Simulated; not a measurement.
# Screened interactions in ReCl2 (1T sheet)

Aim: U, U′ and J for the Re t2g shell of ReCl2 (1T sheet).

Calculated with an electronic-structure code; non-magnetic LDA, then constrained RPA, plane waves, PAW.

**1. Set-up**

The cell holds 3 atoms: 1 Re and 2 Cl. Its edges and angles: a = 3.595 Å, b = 3.595 Å, c = 30.112 Å, α = 90.0°, β = 90.0°, γ = 120.0°. Vacuum lies along c.

The structure was relaxed with LDA. The structure was generated from a model, not taken from a measurement. The runs that relaxed it are not among those shown. The program's search for lower electronic states was switched off, so nothing shows that the state found is the lowest. Spin-orbit coupling is left out unless a step names it. The default PAW set here is soft_2. Its files were made with PBE. The Coulomb interaction is cut off across the vacuum.

**2. LDA bands and orbital weights**

This step: DFT, LDA, plane waves, PAW.

File input.yaml:

```yaml
crystal:
  lattice:
    - [2.54202218, -2.54202218, 0.0]
    - [-2.54202218, 0.0, -2.54202218]
    - [17.38503569, 17.38503569, -17.38503569]
  atoms:
    - { symbol: Re, position: [0.0, 0.0, 0.3180797022] }
    - { symbol: Cl, position: [0.3333333333, 0.6666666667, 0.3563615235] }
    - { symbol: Cl, position: [0.6666666667, 0.3333333333, 0.2797978809] }
  periodic: [true, true, false]
kpoints:
  mp_grid: { grid: [6, 6, 1] }
  band_path:
    path:
      - [0.0, 0.0, 0.0]
      - [0.5, 0.0, 0.0]
      - [0.33333333, 0.33333333, 0.0]
      - [0.0, 0.0, 0.0]
    npoints: 10
hamiltonian:
  xc: lda
scf:
  occupations: { method: gaussian, width: 0.08 }
  n_extra_bands: 19
  max_iter: 150
  lower_state_search: "off"
output:
  eigenvalues: true
  forces: true
  stress: true
  fatbands: true
  write_density: true
  write_potential: true
  elf: true
  volumetric_format: npy
```

On the command line:

```bash
$ dft run input.yaml --threads 8 --pin off --max-ram 14745MiB --backend cpu --events-out ev --progress --plain --runs-dir out
```

Numbers of over 12 decimals in the logs are rounded to 6 here.

The log of the run:

```text
scf.n_extra_bands = 19 over 15 filled bands (N_el = 29.0): the run solves 34 bands
Engine: dft, aarch64-unknown-linux-gnu
Pseudopotentials: kind: paw
Pseudopotential: Re, paw, valence charge 15, recommended cutoff 420 eV (normal), Re.paw
Pseudopotential: Cl, paw, valence charge 7, recommended cutoff 420 eV (normal), Cl.paw
Functional definition: SPW92
  exchange = slater_x
  correlation = pw_c
Crystal: 3 atoms, lattice volume = 337.020 Å³
Basis set: ecut = 420 eV, 6497 PW (Γ)
Bands: 34, of which v1, the nominal top of the filled ones, is band 15 counted from 1 (14 counted from 0)
Symmetry: 12 space group operations
Space group: P-3m1 (ITA 164), of the structure as read, at distance tolerance 7.0e-5 Å
k-points: 7 of 36
Non-local potential: Re, projectors of the file, l = 0: 3, l = 1: 2, l = 2: 2, l = 3: 1
Non-local potential: Cl, projectors of the file, l = 0: 2, l = 1: 2, l = 2: 2
PAW form: soft (Blöchl's): semilocal exchange-correlation on the pseudo side does not see the compensation charge
PAW frozen core: Re, regenerated for the run's functional, and the local potential with it (the file was generated under x = pbe(κ = 0.804, μ = 0.219515), c = pbe(β = 0.066725))
PAW frozen core: Cl, regenerated for the run's functional, and the local potential with it (the file was generated under x = pbe(κ = 0.804, μ = 0.219515), c = pbe(β = 0.066725))
PAW one-centre angular grid: Re, 590 points (default); XC on 64 Gauss nodes
PAW one-centre angular grid: Cl, 110 points (default); XC on 64 Gauss nodes
Initial density: superposition of atomic densities (neutral atoms: chi_scale 0, normalization atom), corrected by the library's trained network
Initial wavefunctions: pseudopotential atomic-orbital guess
Functional: x = slater, c = lda
SCF iter   1: F=—  HF=-12695.006409 eV  |F-HF|=—  |Δ(HF+E_count)|=         —  Δρ=1.00e-2  dr2=2.61e-1  ethr=1.77e-3  ⟨swp⟩=11.6  Hψ=1904  notcnv=0  defer=51
preconditioner: auto → LDOS  [insulator: Δε(μ)=0.129 eV  Ē_g=14.404 eV  σ=0.080 eV  W_gap=0.72  n_scr=16 (ndim 8)  ℏωp=9.3 eV  f_vac=0.807  D(μ)=1.57/eV (n_scr^D=8)  ε∞_Penn≈1.4  β→1.0]
SCF iter   2: F=—  HF=-12695.128854 eV  |F-HF|=—  |Δ(HF+E_count)|=   1.22e-1  Δρ=1.82e-2  dr2=9.94e-1  ethr=8.98e-4  ⟨swp⟩=3.4  Hψ=514  notcnv=0  defer=88  recentre
SCF iter   3: F=—  HF=-12694.937294 eV  |F-HF|=—  |Δ(HF+E_count)|=   1.92e-1  Δρ=3.20e-3  dr2=2.52e-2  ethr=8.98e-4  ⟨swp⟩=2.7  Hψ=345  notcnv=0  defer=88
SCF iter   4: F=—  HF=-12694.932536 eV  |F-HF|=—  |Δ(HF+E_count)|=   4.76e-3  Δρ=6.21e-4  dr2=1.19e-3  ethr=8.68e-5  ⟨swp⟩=2.9  Hψ=410  notcnv=0  defer=87
SCF iter   5: F=—  HF=-12694.932456 eV  |F-HF|=—  |Δ(HF+E_count)|=   8.01e-5  Δρ=4.76e-4  dr2=6.69e-4  ethr=4.10e-6  ⟨swp⟩=2.4  Hψ=277  notcnv=0  defer=87
SCF iter   6: F=—  HF=-12694.932353 eV  |F-HF|=—  |Δ(HF+E_count)|=   1.04e-4  Δρ=8.99e-5  dr2=3.09e-5  ethr=2.31e-6  ⟨swp⟩=2.1  Hψ=188  notcnv=0  defer=87
SCF iter   7: F=—  HF=-12694.932470 eV  |F-HF|=—  |Δ(HF+E_count)|=   1.17e-4  Δρ=3.39e-5  dr2=6.57e-6  ethr=1.07e-7  ⟨swp⟩=2.9  Hψ=310  notcnv=0  defer=87
SCF iter   8: F=—  HF=-12694.932471 eV  |F-HF|=—  |Δ(HF+E_count)|=   1.42e-6  Δρ=1.54e-5  dr2=5.78e-7  ethr=2.27e-8  ⟨swp⟩=2.6  Hψ=262  notcnv=0  defer=87
SCF iter   9: F=-12694.932471 eV  HF=-12694.932471 eV  |F-HF|=2.90e-8  |Δ(HF+E_count)|=   9.88e-8  Δρ=3.66e-6  dr2=5.43e-8  ethr=3.45e-10  ⟨swp⟩=40.0  Hψ=3108  notcnv=0
SCF 1 converged in 9 iterations: F = -12694.932471 eV  dr2 = 5.43e-8
  greatest PAW one-centre occupation: 0.999 electrons in one spin orbital (limit 2), on the Re atom at site 0 (counted from 0), in its partial waves of l = 0
NSCF: frozen V_eff on 31 k-points
WARN: The output density's exchange-correlation potential varies sharply where the density is thin. Do not read a vacuum level from v_tot or v_xc, or from such a field of the output density. On a cell that repeats whose density bears no net charge and no dipole along the vacuum's axis use v_es (v_loc + v_h of the components); under efield.dipole_correction with no amplitude use v_es + v_field, which holds any externa [...]
SCF converged after 9 iterations
Free energy (F): -12694.932471 eV
Harris-Foulkes:  -12694.932471 eV  (|F-HF|=2.90e-8)
Internal energy: -12694.913964 eV  (E = F + TS)
E sigma→0 (E₀):  -12694.923217 eV
Entropy (-TS):   -0.018507 eV (-6.169 meV/atom)
Fermi energy:    -4.236417 eV
--- Per-component energies (eV) ---
  E_band       = -684.962217
  E_kinetic    = 868.841981
  E_local      = -45413.872868  (includes V_loc(G=0)·N_el)
  E_nonlocal   = 119.036036
  E_hartree    = 22216.558927
  E_xc         = -611.362128
  E_vxc        = -546.103971  (∫ρ·V_xc dr)
  E_paw        = -9653.763936  (= ΣΔE_a)
  E_vpaw       = -146.001055  (= ΣTr[D̂ρ^β])
  E_aug_tail   = 0.000115  (compensation charges beyond the density's cutoff)
  E_ewald      = 19778.947850
  E_core_change = 0.700060  (= ΣΔE_core)
  E_smearing   = -0.018507  (= −TS)
  E_closure    = -0.000000  (closes the sum)
  Σ components = -12694.932471   (vs F -12694.932471, Δ=0.00e0)
--- Forces (eV/Å), atoms counted from 1 ---
  atom   1  Re    -0.00000000     0.00000000     0.00000000
  atom   2  Cl     0.01607747     0.01607747    -0.01607747
  atom   3  Cl    -0.01607747    -0.01607747     0.01607747
  max |Σ_I F_I| component: 3.47e-18 eV/Å
--- 2D stress c σ (N/m, compression-positive) ---
       -0.003985       0.001992      -0.001992
        0.001992      -0.003985      -0.001992
       -0.001992      -0.001992      -0.003985
  P = ½ c Tr σ = -0.0060 N/m
--- Band table (eV; the first three rows and the last of 7) ---
  k-point 0: bands = [... 11 lower, -8.8483, -5.6818, -5.6818, -4.4835, -1.6168 (-1.6168°), -1.6168 (-1.6168°), -1.4273 (-1.4273°), -0.5710 (-0.5714°), ... 15 higher]
  k-point 1: bands = [... 11 lower, -8.6930, -5.5499, -5.0780, -4.1660, -2.5781, -1.8952, -0.7246 (-0.7246°), -0.0096 (-0.0113°), ... 15 higher]
  k-point 2: bands = [... 11 lower, -8.9014, -5.6288, -4.4142, -4.2138, -2.3537, -1.8911, -0.0958 (-0.0958°), 0.8919 (0.8918°), ... 15 higher]
  k-point 6: bands = [... 11 lower, -9.8826, -5.3543, -4.2187, -4.2187, -2.0586, -2.0586, 1.4631, 2.3039, ... 15 higher]
  ° read free of the cell's end (the report's vacuum.weakly_bound_levels)
  °? not known for the slab's own: over its row's bound_up_to_ev there, or no deeper under its free states than its continued_xc_part_ev in size
```

Elapsed: 3.2 s, on 8 threads of Arm Neoverse V2, shared host; peak memory 0.71 GiB.

Reading the cycles: dr2 is the Hartree energy of the density residual (eV), the measure of convergence; HF is the Harris–Foulkes estimate of the energy, which meets the free energy F at convergence.

The electronic bands at the labelled points (eV, zero at the Fermi level):

```csv
point,band 12,band 13,band 14,band 15,band 16,band 17,band 18,band 19
Γ,-4.61,-1.45,-1.45,-0.25,2.62,2.62,2.81,3.67
halfway,-4.43,-1.34,-0.42,0.16,1.53,2.25,4.13,4.53
M,-5.13,-1.45,-0.39,-0.09,2.64,2.80,4.52,4.65
halfway,-5.25,-1.10,-0.30,-0.08,2.20,2.61,5.06,5.45
K,-5.65,-1.12,0.02,0.02,2.18,2.18,5.70,6.54
halfway,-4.44,-0.89,-0.62,0.12,1.75,1.81,4.72,4.90
Γ,-4.61,-1.45,-1.45,-0.25,2.62,2.62,2.81,3.67
```

Of the projections kept (Re 5d, Cl 3p), the largest for each band there; the rest of the weight can lie on other orbitals:

```csv
point,band 12,band 13,band 14,band 15,band 16,band 17,band 18,band 19
Γ,Cl 3p 0.99,Re 5d 0.96,Re 5d 0.96,Re 5d 0.66,Re 5d 0.56,Re 5d 0.56,Cl 3p 0.09,-
M,Cl 3p 0.99,Re 5d 0.77,Re 5d 0.92,Re 5d 0.99,Re 5d 0.62,Re 5d 0.68,-,Cl 3p 0.17
K,Cl 3p 0.98,Re 5d 0.96,Re 5d 0.83,Re 5d 0.83,Re 5d 0.62,Re 5d 0.62,Cl 3p 0.20,-
Γ,Cl 3p 0.99,Re 5d 0.96,Re 5d 0.96,Re 5d 0.66,Re 5d 0.56,Re 5d 0.56,Cl 3p 0.09,-
```

Electrostatic potential energy in the ca plane at fractional y = 0.333, with atoms of Cl within 0.2 Å of it. With pseudopotentials it is smooth inside the atoms' cores, unlike the true potential.

Values in eV, 5 rows by 16 columns, each cell a mean:
```
  0   0   0   0   0   0  -4 -20  -9  -3  -1   0   0   0   0   0
  0   0   0   0   0   0 -10 -28 -14  -1  -1   0   0   0   0   0
  0   0   0   0   0   0  -5 -21  -9  -3  -1   0   0   0   0   0
  0   0   0   0   0   0  -1  -4 -10  -8  -3   0   0   0   0   0
  0   0   0   0   0   0  -1  -4 -11  -9  -3   0   0   0   0   0
```
Columns run along c (16.0 Å, from fractional 0.03 to 0.56 of the cell; values clipped at the 3rd and 97th percentile), rows up along a (3.6 Å). Atoms in or near the plane, at fractional coordinates: Cl at (0.28, 0.67).

Valence density in the ca plane at fractional y = 0.333, with atoms of Cl within 0.2 Å of it. It is the smooth field of the valence electrons, not physical close to the nuclei.

Ten steps, logarithmic in the rise over the least value, from '0' (0.0 e/Å³) to '9' (1.7 e/Å³), each cell a mean:
```
00000000000000001357887665544210000000000000
00000000000000012579999754332100000000000000
00000000000000013689789753221100000000000000
00000000000000013589999754321100000000000000
00000000000000002468998655443210000000000000
00000000000000001246776666654320000000000000
00000000000000000123566777776421000000000000
00000000000000000123457777776421000000000000
00000000000000000234566777765421000000000000
```
Columns run along c (16.0 Å, from fractional 0.03 to 0.56 of the cell), rows up along a (3.6 Å). Atoms in or near the plane, at fractional coordinates: Cl at (0.28, 0.67).

**3. Constrained RPA: Re t2g, bands v3 to v1, 6×6×1 mesh, medium accuracy**

Constrained RPA screens the interaction with every transition except those inside the target bands, which a later many-body model would treat itself.

This step: constrained RPA on LDA, plane waves, PAW.

input.yaml, the sections that differ from step 2:

```yaml
kpoints:
  mp_grid: { grid: [6, 6, 1] }
output:
  crpa:
    kmesh: [6, 6, 1]
    target_bands: [v3, v1]
    projections: [{ species: Re, l: d, shell: 5, orbitals: [dxz, dyz, dxy] }]
  local_orbitals:
    kmesh: [12, 12, 1]
    orbitals: [{ species: Re, l: d, shell: 5, orbitals: [dxz, dyz, dxy] }]
    window: { bands: [v3, v1] }
    seedname: lo
# crystal, hamiltonian, scf: as in step 2
```

The log of the run:

```text
[...]
Crystal: 3 atoms, lattice volume = 337.020 Å³
Basis set: ecut = 420 eV, 6497 PW (Γ)
Bands: 34, of which v1, the nominal top of the filled ones, is band 15 counted from 1 (14 counted from 0)
Symmetry: 12 space group operations
[...]
k-points: 7 of 36
[...]
SCF iter   1: F=—  HF=-12695.006517 eV  |F-HF|=—  |Δ(HF+E_count)|=         —  Δρ=1.00e-2  dr2=2.61e-1  ethr=1.77e-3  ⟨swp⟩=11.6  Hψ=1904  notcnv=0  defer=51
[...]
SCF iter   9: F=-12694.932471 eV  HF=-12694.932471 eV  |F-HF|=3.29e-8  |Δ(HF+E_count)|=   8.07e-8  Δρ=3.72e-6  dr2=5.79e-8  ethr=3.45e-10  ⟨swp⟩=29.3  Hψ=2147  notcnv=0
SCF 1 converged in 9 iterations: F = -12694.932471 eV  dr2 = 5.79e-8
[...]
NSCF: frozen V_eff on 22 k-points
[...]
cRPA screening: q 1/36
cRPA screening: q 2/36
cRPA screening: q 8/36 (q-point 3)
cRPA screening: q 14/36 (q-point 4)
cRPA screening: q 17/36 (q-point 8)
cRPA screening: q 23/36 (q-point 9)
cRPA screening: q 35/36 (q-point 15)
SCF converged after 9 iterations
Free energy (F): -12694.932471 eV
[...]
Internal energy: -12694.913964 eV  (E = F + TS)
E sigma→0 (E₀):  -12694.923217 eV
Entropy (-TS):   -0.018508 eV (-6.169 meV/atom)
Fermi energy:    -4.236413 eV
[...]
--- Band table (eV; the first three rows and the last of 7) ---
  k-point 0: bands = [... 11 lower, -8.8483, -5.6818, -5.6818, -4.4835, -1.6168, -1.6168, -1.4273, -0.5710, ... 15 higher]
  k-point 1: bands = [... 11 lower, -8.6930, -5.5499, -5.0780, -4.1660, -2.5781, -1.8952, -0.7246, -0.0096, ... 15 higher]
  k-point 2: bands = [... 11 lower, -8.9014, -5.6288, -4.4142, -4.2138, -2.3537, -1.8911, -0.0958, 0.8919, ... 15 higher]
  k-point 6: bands = [... 11 lower, -9.8826, -5.3542, -4.2187, -4.2187, -2.0585, -2.0585, 1.4631, 2.3039, ... 15 higher]
  the weakly bound empty levels are not read free of the cell's end (no_gap_told)
--- cRPA (band scheme, projected local orbitals): target bands 13..15 (1-based), 3 Wannier function(s), 6×6×1 mesh, 30 bands' worth read of 35 solved, ecut_chi 136.0 eV, v(q+G=0) probe_charge, pair densities all_electron ---
  χ-basis size per q: N_G = 1197..1254
  window electrons = 5.0000, filled by tetrahedron_uncorrected; constrained ε̄⁻¹(q = 0, 0) head = 0.636543; min gauge Gram eig = 0.6606
  Kanamori averages over each shell's own Wannier functions (sites counted from 0, functions from 1):
    Site 0, 5D, 3 of 5 d orbitals (Wannier functions 1, 2, 3; wannier90's mr 2, 3, 5):
      screened: U = 3.0297 eV, U' = 2.4419 eV, J = 0.2618 eV
      screened, to within: U = 8.7e-3 eV, U' = 8.7e-3 eV, J = 6.0e-4 eV
      bare: V = 10.6809 eV, V' = 9.8129 eV, J = 0.3914 eV
  Hermiticity witness max|P − P†| over intra, direct and exchange elements: 1.42e-14 eV (screened), 1.82e-17 eV (bare)
  Reality witness max|Im| over intra, direct and exchange elements: 5.11e-16 eV (screened), 4.14e-17 eV (bare)
```

Run time: 54 s. Hardware: 8 threads; peak memory 2.6 GiB.

Numbers from this step:

- U: 3.030 eV
- U prime (inter-orbital): 2.442 eV
- J: 0.2618 eV
- bare V: 10.68 eV
- bare J: 0.3914 eV
- stated bound on U: 0.008642 eV
- U over bare V: 0.2837
- electrons in the window: 5.000
- head of the constrained inverse dielectric matrix: 0.6365
- least eigenvalue of the projection's overlap: 0.6606
- target functions: 3
- bands in the sums: 30
- r.m.s. miss of the model bands: 1.46e-4 eV
- width of the target bands: 1.636 eV
- weight of the projected orbitals in the window: 0.8558

On the Re t2g shell, screening brings the on-site interaction from 10.7 eV down to U = 3.03 eV.

Kanamori averages over each shell's functions. Crpa shells, by row:

```csv
site,element,shell,orbitals,U (eV),U' (eV),J (eV),bare V (eV),bare V' (eV),bare J (eV),bound on U (eV)
1,Re,5D,3,3.03,2.442,0.2618,10.68,9.813,0.3914,0.008642
```

Density-density elements U_iijj, eV. U matrix, by row:

```csv
orbital,Re1 dxz,Re1 dyz,Re1 dxy
Re1 dxz,3.03,2.442,2.442
Re1 dyz,2.442,3.03,2.442
Re1 dxy,2.442,2.442,3.03
```

Exchange elements U_ijji, eV. J matrix, by row:

```csv
orbital,Re1 dxz,Re1 dyz,Re1 dxy
Re1 dxz,-,0.262,0.262
Re1 dyz,0.262,-,0.262
Re1 dxy,0.262,0.262,-
```

Projected local orbitals of the target window. Electronic bands along the path, in eV, zero at the Fermi level; # counts the bands kept:

```csv
point,#1,#2,#3
Γ,-1.45,-1.45,-0.25
halfway,-1.34,-0.42,0.16
M,-1.45,-0.39,-0.09
halfway,-1.10,-0.30,-0.08
K,-1.12,0.02,0.02
halfway,-0.89,-0.62,0.12
Γ,-1.45,-1.45,-0.25
```

The same for Kohn-Sham, solved directly:

```csv
point,#1,#2,#3
Γ,-1.45,-1.45,-0.25
M,-1.45,-0.39,-0.09
K,-1.12,0.02,0.02
Γ,-1.45,-1.45,-0.25
```

The first set of electronic bands as a text plot (rows in eV):

```
    0.1 |       ****                                *****
    0.1 |           **                                   **
    0.0 |     **                      *******
   -0.1 |             **          ******   **     **       **
   -0.1 |   **        ************   *       **
   -0.2 | **            **          *        *****           ***
   -0.3 |*          **                         ***              *
   -0.3 |                 **      **
   -0.4 |         **        ******                **
   -0.5 |
   -0.5 |
   -0.6 |                                           **
   -0.7 |       **
   -0.7 |
   -0.8 |                                             ***
   -0.9 |                                      *******
   -0.9 |     **                             **       ***
   -1.0 |
   -1.1 |                          ******  **            **
   -1.1 |                         *      **
   -1.2 |   **                                             **
   -1.3 |     ****              **                         **
   -1.4 | ****    ****         *                             ***
   -1.4 |***          *********                              ****
         Γ                   M           K                      Γ
```

Onsite levels, by row:

```csv
orbital,level less Fermi level (eV)
Re1 dxz,-0.5419
Re1 dyz,-0.5419
Re1 dxy,-0.5419
```

Largest distinct elements between sites. Hoppings, by row:

```csv
from,to,cell,distance (Å),t (eV)
Re1 dxy,Re1 dxy,-1 0 0,3.595,-0.2522
Re1 dxz,Re1 dxz,0 2 0,7.19,-0.1079
Re1 dxz,Re1 dyz,-1 0 0,3.595,0.1028
Re1 dxz,Re1 dyz,0 1 0,3.595,0.0712
Re1 dxy,Re1 dxy,-1 -1 0,3.595,0.0696
Re1 dxz,Re1 dxy,-1 1 0,6.227,0.06
Re1 dxy,Re1 dxy,-1 1 0,6.227,-0.0132
Re1 dxz,Re1 dxy,0 -2 0,7.19,-0.011
Re1 dyz,Re1 dxz,-2 0 0,7.19,-0.0061
Re1 dxy,Re1 dxy,0 -2 0,7.19,0.0044
Re1 dyz,Re1 dyz,-3 -2 0,9.511,-0.004
Re1 dxz,Re1 dxy,3 3 0,10.79,0.0032
```

(Continued in part 2 of 3.)

[Paths, hosts, dates, memory and timing lines, banners, echoed tables and standing remarks are left out of the program output.]

[Logs are printed without paths, hosts, clocks, repeated set-up lines and the standing remarks that a program may print on its own settings, such as how far it seeks lower states.]

[Runs of the session that timed out or met a known fault of the program may be left out.]

[Hosts, paths, dates, database ids (printed as entryN), source tags and the programs' standing remarks are cut or masked in the printed files.]
